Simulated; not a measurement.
# What ScAs (model cell, started as CsCl type) distorts into, part 2 of 3

Aim: this structure of ScAs (model cell, started as CsCl type) is to be tested for unstable modes, and one is followed downhill.

DFT PBE, scalar-relativistic, plane waves, PAW; PAW set soft_1.

So far, highest frequency on the path or at a solved wavevector (cm⁻¹): step 2 (response at finite wavevector) 202. Also lowest frequency on the path (cm⁻¹): step 2 -139.

The structure was built from a prototype and need not be the compound's stable phase.

## (4) The mode frozen in, largest atomic shift 0.32 Å

The atoms are moved along the unstable eigenvector, the largest shift by 0.32 Å, with the cell fixed.

Contents of input.yaml:

```yaml
crystal:
  lattice:
    - [3.3902362257, 0.0, 0.0]
    - [0.0, 3.3902362257, 0.0]
    - [0.0, 0.0, 6.7804724514]
  atoms:
    - { symbol: Sc, position: [-0.0943887029, 0.0, 0.0] }
    - { symbol: Sc, position: [0.0943887029, 0.0, 0.5] }
    - { symbol: As, position: [0.5, 0.5, 0.25] }
    - { symbol: As, position: [0.5, 0.5, 0.75] }
kpoints:
  mp_grid: { grid: [12, 12, 6] }
hamiltonian:
  xc: pbe
  pseudopotentials: { kind: paw, paw: { folder: soft_1 } }
scf:
  occupations: { method: methfessel_paxton, width: 0.2 }
output:
  forces: true
  stress: true
  eigenvalues: true
```

The run is started by

```sh
dft run input.yaml --threads 4 --pin off --max-ram 10240MiB --backend cpu --events-out ev --progress --plain --runs-dir out
```

Numbers of over 12 decimals in the logs are rounded to 6 here.

Log:

```text
[...]
Crystal: 4 atoms, lattice volume = 77.933 Å³
Basis set: ecut = 420 eV, 1507 PW (Γ), exchange–correlation on 48×48×96 points (8 copies of the dense FFT grid, shifted against one another)
Bands: 32, of which v1, the nominal top of the filled ones, is band 26 counted from 1 (25 counted from 0)
Symmetry: 8 space group operations
[...]
k-points: 196 of 864
[...]
k-point 0: bands = [... 22 lower, 11.0411, 11.2627, 11.4445, 11.5138, 12.1501, 12.3606, 13.4076, 13.7692, ... 2 higher]
  k-point 1: bands = [... 22 lower, 10.9780, 11.0946, 11.2173, 11.6407, 12.0359, 12.7048, 13.1566, 14.0134, ... 2 higher]
  k-point 2: bands = [... 22 lower, 10.9615, 11.0553, 11.2496, 11.7747, 11.9464, 12.7485, 13.2357, 14.3321, ... 2 higher]
  k-point 195: bands = [... 22 lower, 7.9415, 7.9415, 9.8375, 9.8375, 12.3200, 12.3200, 14.0801, 14.0801, ... 2 higher]
[key lines of the parts left out:]
SCF converged after 8 iterations
Free energy (F): -13987.588505 eV
Fermi energy:    11.935246 eV
P = ⅓ Tr σ = 1.3597 GPa (13.597 kbar)
```

Wall time 5.2 s (4 threads of Arm Neoverse V2, shared host); peak memory 0.63 GiB.

Numbers from this step:

```yaml
pressure: 1.360 GPa
energy_from_the_undistorted_cell: -28.03 meV/atom
```

The energy, extrapolated to zero smearing, is -28.03 meV/atom against the undistorted cell.

The run ends at a pressure of 1.36 GPa, with forces up to 0.070 eV/Å.

## (5) Energy along the mode, all amplitudes (two of the runs are shown above)

An imaginary frequency means negative curvature, so the energy should fall and then rise again as anharmonic terms take over.

This step gave:

| Item | Value |
| --- | --- |
| depth at the lowest point sampled | 28.03 meV/atom |
| largest atomic shift at that point | 0.32 Å |

Energy from the parent against largest atomic shift:

| largest atomic shift (Å) | energy from the parent (meV/atom) |
| --- | --- |
| 0.000 | 0 |
| 0.040 | -1.29 |
| 0.080 | -4.73 |
| 0.140 | -11.6 |
| 0.220 | -20.9 |
| 0.320 | -28.0 |
| 0.450 | -24.7 |
| 0.600 | 4.97 |

Displacement at unit largest shift by atom:

| atom | x (Å) | y (Å) | z (Å) | size |
| --- | --- | --- | --- | --- |
| Sc1 | -1.00 | 0.00 | 0.00 | 1.00 |
| Sc2 | 1.00 | 0.00 | 0.00 | 1.00 |
| As3 | 0.00 | 0.00 | 0.00 | 0.00 |
| As4 | 0.00 | 0.00 | 0.00 | 0.00 |

The lowest of the steps tried is at 0.32 Å, 28.0 meV/atom below the parent; the bottom of the well need not coincide with a step.

## (6) Relaxation from the frozen mode

Starting from the lowest point found, all atoms and the cell are let go, so that strain and other modes of the same symmetry can join in.

input.yaml: that of step 4 with these lines changed.

```diff
@@ -21 +21,6 @@
   eigenvalues: true
+relax:
+  adjacent_minimum: "off"
+  f_tol: 0.002
+  max_steps: 120
+  cell: { stress_tol: 0.03 }
```

Log:

```text
[...]
Crystal: 4 atoms, lattice volume = 77.933 Å³
Basis set: ecut = 420 eV, 1507 PW (Γ), exchange–correlation on 48×48×96 points (8 copies of the dense FFT grid, shifted against one another)
Bands: 32, of which v1, the nominal top of the filled ones, is band 26 counted from 1 (25 counted from 0)
Symmetry: 8 space group operations
[...]
k-points: 196 of 864
[...]
SCF iter   1: F=—  HF=-13988.312414 eV  |F-HF|=—  |Δ(HF+E_count)|=         —  Δρ=4.98e-2  dr2=3.12e0  ethr=3.10e-3  ⟨swp⟩=5.1  Hψ=20294  notcnv=0
[...]
SCF iter   8: F=-13987.588505 eV  HF=-13987.588505 eV  |F-HF|=1.10e-8  |Δ(HF+E_count)|=   2.03e-7  S|Δr|=    0.00e0  Δρ=7.66e-6  dr2=3.96e-8  ethr=1.92e-10  ⟨swp⟩=5.7  Hψ=27793  notcnv=0
SCF 1 converged in 8 iterations: F = -13987.588505 eV  dr2 = 3.96e-8
[...]
relax step   1: F+E_penalty+E_count = -13987.58850540 eV  Δ(F+E_penalty+E_count) = +0.000e0 eV  max|allowed force component| = 6.991e-2 eV/Å  Δτ_max = 0.0000 Å  P = +1.360 GPa  Ω = 77.933 Å³  (8 SCF iters, dr2 threshold 1.00e-7 eV, accepted)
Crystal: 4 atoms, lattice volume = 80.613 Å³
Basis set: ecut = 420 eV, 1551 PW (Γ), exchange–correlation on 48×48×96 points (8 copies of the dense FFT grid, shifted against one another)
[...]
SCF iter   6: F=-13987.651262 eV  HF=-13987.651262 eV  |F-HF|=2.28e-7  |Δ(HF+E_count)|=   1.44e-6  S|Δr|=    0.00e0  Δρ=3.31e-5  dr2=2.88e-7  ethr=7.69e-10  ⟨swp⟩=5.3  Hψ=33905  notcnv=0
SCF 2 converged in 6 iterations: F = -13987.651262 eV  dr2 = 2.88e-7
[...]
relax step   2: F+E_penalty+E_count = -13987.65126176 eV  Δ(F+E_penalty+E_count) = -6.276e-2 eV  max|allowed force component| = 2.296e-1 eV/Å  Δτ_max = 0.0536 Å  P = -1.620 GPa  Ω = 80.613 Å³  energy of the carried Pulay correction = -2.584e-4 eV  (6 SCF iters, dr2 threshold 4.00e-7 eV, accepted)
Crystal: 4 atoms, lattice volume = 80.380 Å³
Basis set: ecut = 420 eV, 1547 PW (Γ), exchange–correlation on 48×48×96 points (8 copies of the dense FFT grid, shifted against one another)
[...]
SCF iter   7: F=-13987.701213 eV  HF=-13987.701212 eV  |F-HF|=2.23e-8  |Δ(HF+E_count)|=   5.70e-7  S|Δr|=    0.00e0  Δρ=1.19e-5  dr2=7.07e-8  ethr=7.69e-10  ⟨swp⟩=7.3  Hψ=34036  notcnv=0
SCF 3 converged in 7 iterations: F = -13987.701213 eV  dr2 = 7.07e-8
relax step   3: F+E_penalty+E_count = -13987.70121251 eV  Δ(F+E_penalty+E_count) = -4.995e-2 eV  max|allowed force component| = 9.940e-2 eV/Å  Δτ_max = 0.0698 Å  P = -1.446 GPa  Ω = 80.380 Å³  energy of the carried Pulay correction = -2.363e-4 eV  (7 SCF iters, dr2 threshold 4.00e-7 eV, accepted)
[...]
relax step   4: F+E_penalty+E_count = -13987.70207747 eV  Δ(F+E_penalty+E_count) = -8.650e-4 eV  max|allowed force component| = 1.577e-2 eV/Å  Δτ_max = 0.0097 Å  P = +0.673 GPa  Ω = 78.132 Å³  energy of the carried Pulay correction = -1.948e-5 eV  (7 SCF iters, dr2 threshold 4.00e-7 eV, accepted)
[...]
relax step   5: F+E_penalty+E_count = -13987.70655134 eV  Δ(F+E_penalty+E_count) = -4.474e-3 eV  max|allowed force component| = 4.268e-2 eV/Å  Δτ_max = 0.0290 Å  P = +0.137 GPa  Ω = 79.037 Å³  energy of the carried Pulay correction = -1.076e-4 eV  (6 SCF iters, dr2 threshold 4.00e-7 eV, accepted)
[...]
relax step   6: F+E_penalty+E_count = -13987.70785766 eV  Δ(F+E_penalty+E_count) = -1.306e-3 eV  max|allowed force component| = 4.309e-3 eV/Å  Δτ_max = 0.0179 Å  P = +0.413 GPa  Ω = 78.883 Å³  energy of the carried Pulay correction = -9.261e-5 eV  (6 SCF iters, dr2 threshold 4.00e-7 eV, accepted)
[...]
relax step   7: F+E_penalty+E_count = -13987.70914826 eV  Δ(F+E_penalty+E_count) = -1.291e-3 eV  max|allowed force component| = 2.283e-3 eV/Å  Δτ_max = 0.0063 Å  P = -0.015 GPa  Ω = 79.241 Å³  energy of the carried Pulay correction = -1.273e-4 eV  (5 SCF iters, dr2 threshold 4.00e-7 eV, accepted)
[...]
relax step   8: F+E_penalty+E_count = -13987.70915539 eV  Δ(F+E_penalty+E_count) = -7.134e-6 eV  max|allowed force component| = 1.502e-4 eV/Å  Δτ_max = 0.0013 Å  P = -0.001 GPa  Ω = 79.215 Å³  energy of the carried Pulay correction = -1.247e-4 eV  (6 SCF iters, dr2 threshold 2.30e-9 eV, accepted)
[...]
SCF iter   6: F=-13987.709575 eV  HF=-13987.709575 eV  |F-HF|=3.64e-12  |Δ(HF+E_count)|=  3.64e-12  S|Δr|=    0.00e0  Δρ=8.50e-8  dr2=6.61e-12  ethr=1.00e-12  ⟨swp⟩=5.0  Hψ=24739  notcnv=0
SCF 9 converged in 6 iterations: F = -13987.709575 eV  dr2 = 6.61e-12
relax step   9: F+E_penalty+E_count = -13987.70957469 eV  Δ(F+E_penalty+E_count) = -4.193e-4 eV  max|allowed force component| = 2.538e-4 eV/Å  Δτ_max = 0.0000 Å  P = +0.008 GPa  Ω = 79.215 Å³  stress off target by 1.95e-2 GPa  SCF on the basis re-selected at this cell (its energy is not comparable with the rows above)  (6 SCF iters)
basis re-selected at this cell: Δ(F+E_penalty+E_count) = -4.193e-4 eV, ΔP = +0.010 GPa vs the last step (what re-selecting the basis moved, of the pressure what is left beyond the Pulay correction that the steps carried, after the strain that the cell walked since its last selection, with what the two solves' SCF thresholds leave and, on support functions, any second-order correction that the steps lacked; it is no m [...]
SCF converged after 6 iterations
[...]
Free energy (F): -13987.709575 eV
[...]
Internal energy: -13987.710492 eV  (E = F + TS)
E sigma→0 (E₀):  -13987.709804 eV
Entropy (-TS):   0.000918 eV (0.229 meV/atom)
Fermi energy:    11.737137 eV
[...]
--- Forces (eV/Å), atoms counted from 1 ---
  atom   1  Sc     0.00025384     0.00000000     0.00000000
  atom   2  Sc    -0.00025384     0.00000000     0.00000000
  atom   3  As    -0.00000000     0.00000000     0.00000000
  atom   4  As    -0.00000000     0.00000000     0.00000000
  max |Σ_I F_I| component: 1.26e-29 eV/Å
--- Stress (GPa, compression-positive) ---
       -0.002210       0.000000       0.000000
        0.000000       0.019488       0.000000
        0.000000       0.000000       0.008093
  P = ⅓ Tr σ = 0.0085 GPa (0.085 kbar)
--- Band table (eV; the first three rows and the last of 196) ---
  k-point 0: bands = [... 22 lower, 10.8699, 10.9573, 11.0925, 11.3467, 11.3934, 12.8966, 13.6491, 13.7490, ... 2 higher]
  k-point 1: bands = [... 22 lower, 10.2604, 10.8836, 10.9774, 11.0602, 11.9323, 13.1048, 13.5183, 13.7969, ... 2 higher]
  k-point 2: bands = [... 22 lower, 10.1856, 10.7137, 10.9248, 11.0392, 12.2197, 13.0477, 13.5647, 14.0911, ... 2 higher]
  k-point 195: bands = [... 22 lower, 8.0183, 8.0183, 9.5035, 9.5035, 12.1203, 12.1203, 13.8358, 13.8358, ... 2 higher]
--- Relaxed structure (8 steps of the walk, 8 accepted, 1 SCFs on fresh bases) ---
  F+E_penalty+E_count = -13987.70957469 eV   max|allowed force component| = 2.538e-4 eV/Å   (the final SCF, on the basis selected at the relaxed cell)
  cell:  # Å, volume = 79.2148 Å³
    - [3.173879, 0.0, 0.0]
    - [0.0, 3.570492, 0.0]
    - [0.0, 0.0, 6.990174]
  atoms:
    - { symbol: Sc, position: [-0.138411, 0.0, 0] }
    - { symbol: Sc, position: [0.138411, 0.0, 0.5] }
    - { symbol: As, position: [0.5, 0.5, 0.25] }
    - { symbol: As, position: [0.5, 0.5, 0.75] }
```

Run time: 52 s. Hardware: 4 threads; peak memory 0.67 GiB.

Step by step:

| step | energy less that of the first step (eV) | largest force component (eV/Å) | pressure (GPa) | volume (Å³) |
| --- | --- | --- | --- | --- |
| 1 | 0.0000 | 0.0699 | 1.36 | 77.93 |
| 2 | -0.0628 | 0.2296 | -1.62 | 80.61 |
| 3 | -0.1127 | 0.0994 | -1.45 | 80.38 |
| 4 | -0.1136 | 0.0158 | 0.67 | 78.13 |
| 5 | -0.1180 | 0.0427 | 0.14 | 79.04 |
| 6 | -0.1194 | 0.0043 | 0.41 | 78.88 |
| 7 | -0.1206 | 0.0023 | -0.02 | 79.24 |
| 8 | -0.1207 | 0.0001 | 0.00 | 79.21 |
| 9* | -0.1211 | 0.0003 | 0.01 | 79.21 |

Relaxation steps marked * repeat the geometry before them on a plane-wave basis chosen anew for their cell, so energy and pressure can jump there.

Forces are held to the 8 operations that the run works with; a distortion that breaks them can't arise in this run.

| cell as run | before | after | change |
| --- | --- | --- | --- |
| a (Å) | 3.390 | 3.174 | -6.4 % |
| b (Å) | 3.390 | 3.570 | +5.3 % |
| c (Å) | 6.780 | 6.990 | +3.1 % |
| volume (Å³/atom) | 19.48 | 19.80 | +1.6 % |

The atoms that moved most (Å, as changes of fractional coordinates times the final cell):

| atom | dx | dy | dz | length |
| --- | --- | --- | --- | --- |
| Sc1 | -0.140 | 0.000 | 0.000 | 0.140 |
| Sc2 | 0.140 | 0.000 | 0.000 | 0.140 |

Final coordinates:

```xyz
4
Lattice="3.1739 0.0000 0.0000 0.0000 3.5705 0.0000 0.0000 0.0000 6.9902" Properties=species:S:1:pos:R:3 pbc="T T T"
Sc   -0.4393    0.0000    0.0000
Sc    0.4393    0.0000    3.4951
As    1.5869    1.7852    1.7475
As    1.5869    1.7852    5.2426
```

This step gave:

```yaml
pressure: 0.008457 GPa
volume_per_atom: 19.80 Å³
```

The distorted start has space group Pmma; the relaxation ends in Pmma.

## (7) The new phase in its own primitive cell

The relaxed structure is symmetrised, reduced to its primitive cell and relaxed tightly, as its phonons need.

input.yaml, the sections that differ from step 6:

```yaml
crystal:
  lattice:
    - [6.9901740553, 0.0, 0.0]
    - [0.0, 3.5704924103, 0.0]
    - [0.0, 0.0, 3.1738788983]
  atoms:
    - { symbol: Sc, position: [0.75, 0.0, 0.8615886827] }
    - { symbol: Sc, position: [0.25, 0.0, 0.1384113173] }
    - { symbol: As, position: [0.5, 0.5, 0.5] }
    - { symbol: As, position: [0.0, 0.5, 0.5] }
kpoints:
  mp_grid: { grid: [6, 12, 14] }
relax:
  adjacent_minimum: "off"
  f_tol: 0.001
  max_steps: 60
  cell: { stress_tol: 0.01 }
# hamiltonian, scf, output: as in step 6
```

Log:

```text
[...]
Crystal: 4 atoms, lattice volume = 79.215 Å³
Basis set: ecut = 420 eV, 1515 PW (Γ), exchange–correlation on 96×48×48 points (8 copies of the dense FFT grid, shifted against one another)
Bands: 32, of which v1, the nominal top of the filled ones, is band 26 counted from 1 (25 counted from 0)
Symmetry: 8 space group operations
[...]
k-points: 224 of 1008
[...]
--- Relaxed structure (5 steps of the walk, 5 accepted, 1 SCFs on fresh bases) ---
[...]
cell:  # Å, volume = 79.2593 Å³
    - [6.981201, 0, 0]
    - [0, 3.566237, 0]
    - [0, 0, 3.183535]
  atoms:
    - { symbol: Sc, position: [0.75, 0, 0.862618] }
    - { symbol: Sc, position: [0.250000, 0, 0.137382] }
    - { symbol: As, position: [0.500000, 0.5, 0.5] }
    - { symbol: As, position: [0, 0.5, 0.5] }
[key lines of the parts left out:]
SCF converged after 6 iterations
Free energy (F): -13987.706847 eV
Fermi energy:    11.719943 eV
P = ⅓ Tr σ = -0.0002 GPa (-0.002 kbar)
```

Run time: 36 s. Hardware: 4 threads; peak memory 0.71 GiB; 2.3 min of CPU time.

Relaxation path:

| step | energy less that of the first step (eV) | largest force component (eV/Å) | pressure (GPa) | volume (Å³) |
| --- | --- | --- | --- | --- |
| 1 | 0.0000 | 0.0111 | 0.02 | 79.21 |
| 2 | -0.0002 | 0.0085 | 0.03 | 79.20 |
| 3 | -0.0002 | 0.0020 | -0.04 | 79.30 |
| 4 | -0.0002 | 0.0003 | 0.01 | 79.25 |
| 5 | -0.0002 | 0.0003 | 0.00 | 79.26 |
| 6* | -0.0002 | 0.0003 | 0.00 | 79.26 |

Relaxation steps marked * repeat the geometry before them on a plane-wave basis chosen anew for their cell, so energy and pressure can jump there.

Forces are held to the 8 operations that the run works with; a distortion that breaks them can't arise in this run.

| conventional cell, symmetrised | before | after | change |
| --- | --- | --- | --- |
| a (Å) | 6.990 | 6.981 | -0.1 % |
| b (Å) | 3.570 | 3.566 | -0.1 % |
| c (Å) | 3.174 | 3.184 | +0.3 % |
| volume (Å³/atom) | 19.80 | 19.81 | +0.1 % |

The relaxed structure:

```xyz
4
Lattice="6.9812 0.0000 0.0000 0.0000 3.5662 0.0000 0.0000 0.0000 3.1835" Properties=species:S:1:pos:R:3 pbc="T T T"
Sc    5.2359    0.0000    2.7462
Sc    1.7453    0.0000    0.4374
As    3.4906    1.7831    1.5918
As    0.0000    1.7831    1.5918
```

Numbers from this step:

| Item | Value |
| --- | --- |
| pressure | -1.65e-4 GPa |
| volume per atom | 19.81 Å³ |

The largest force component left is 0.27 meV/Å and the pressure is 0.000 GPa, within the tolerances set. The cell now holds 19.81 Å³/atom.

[end of part 2 of 3]

[Logs are printed without paths, hosts, clocks, repeated set-up lines and the standing remarks that a program may print on its own settings, such as how far it seeks lower states.]

[Hosts, paths, dates, database ids (printed as entryN), source tags and the programs' standing remarks are cut or masked in the printed files.]
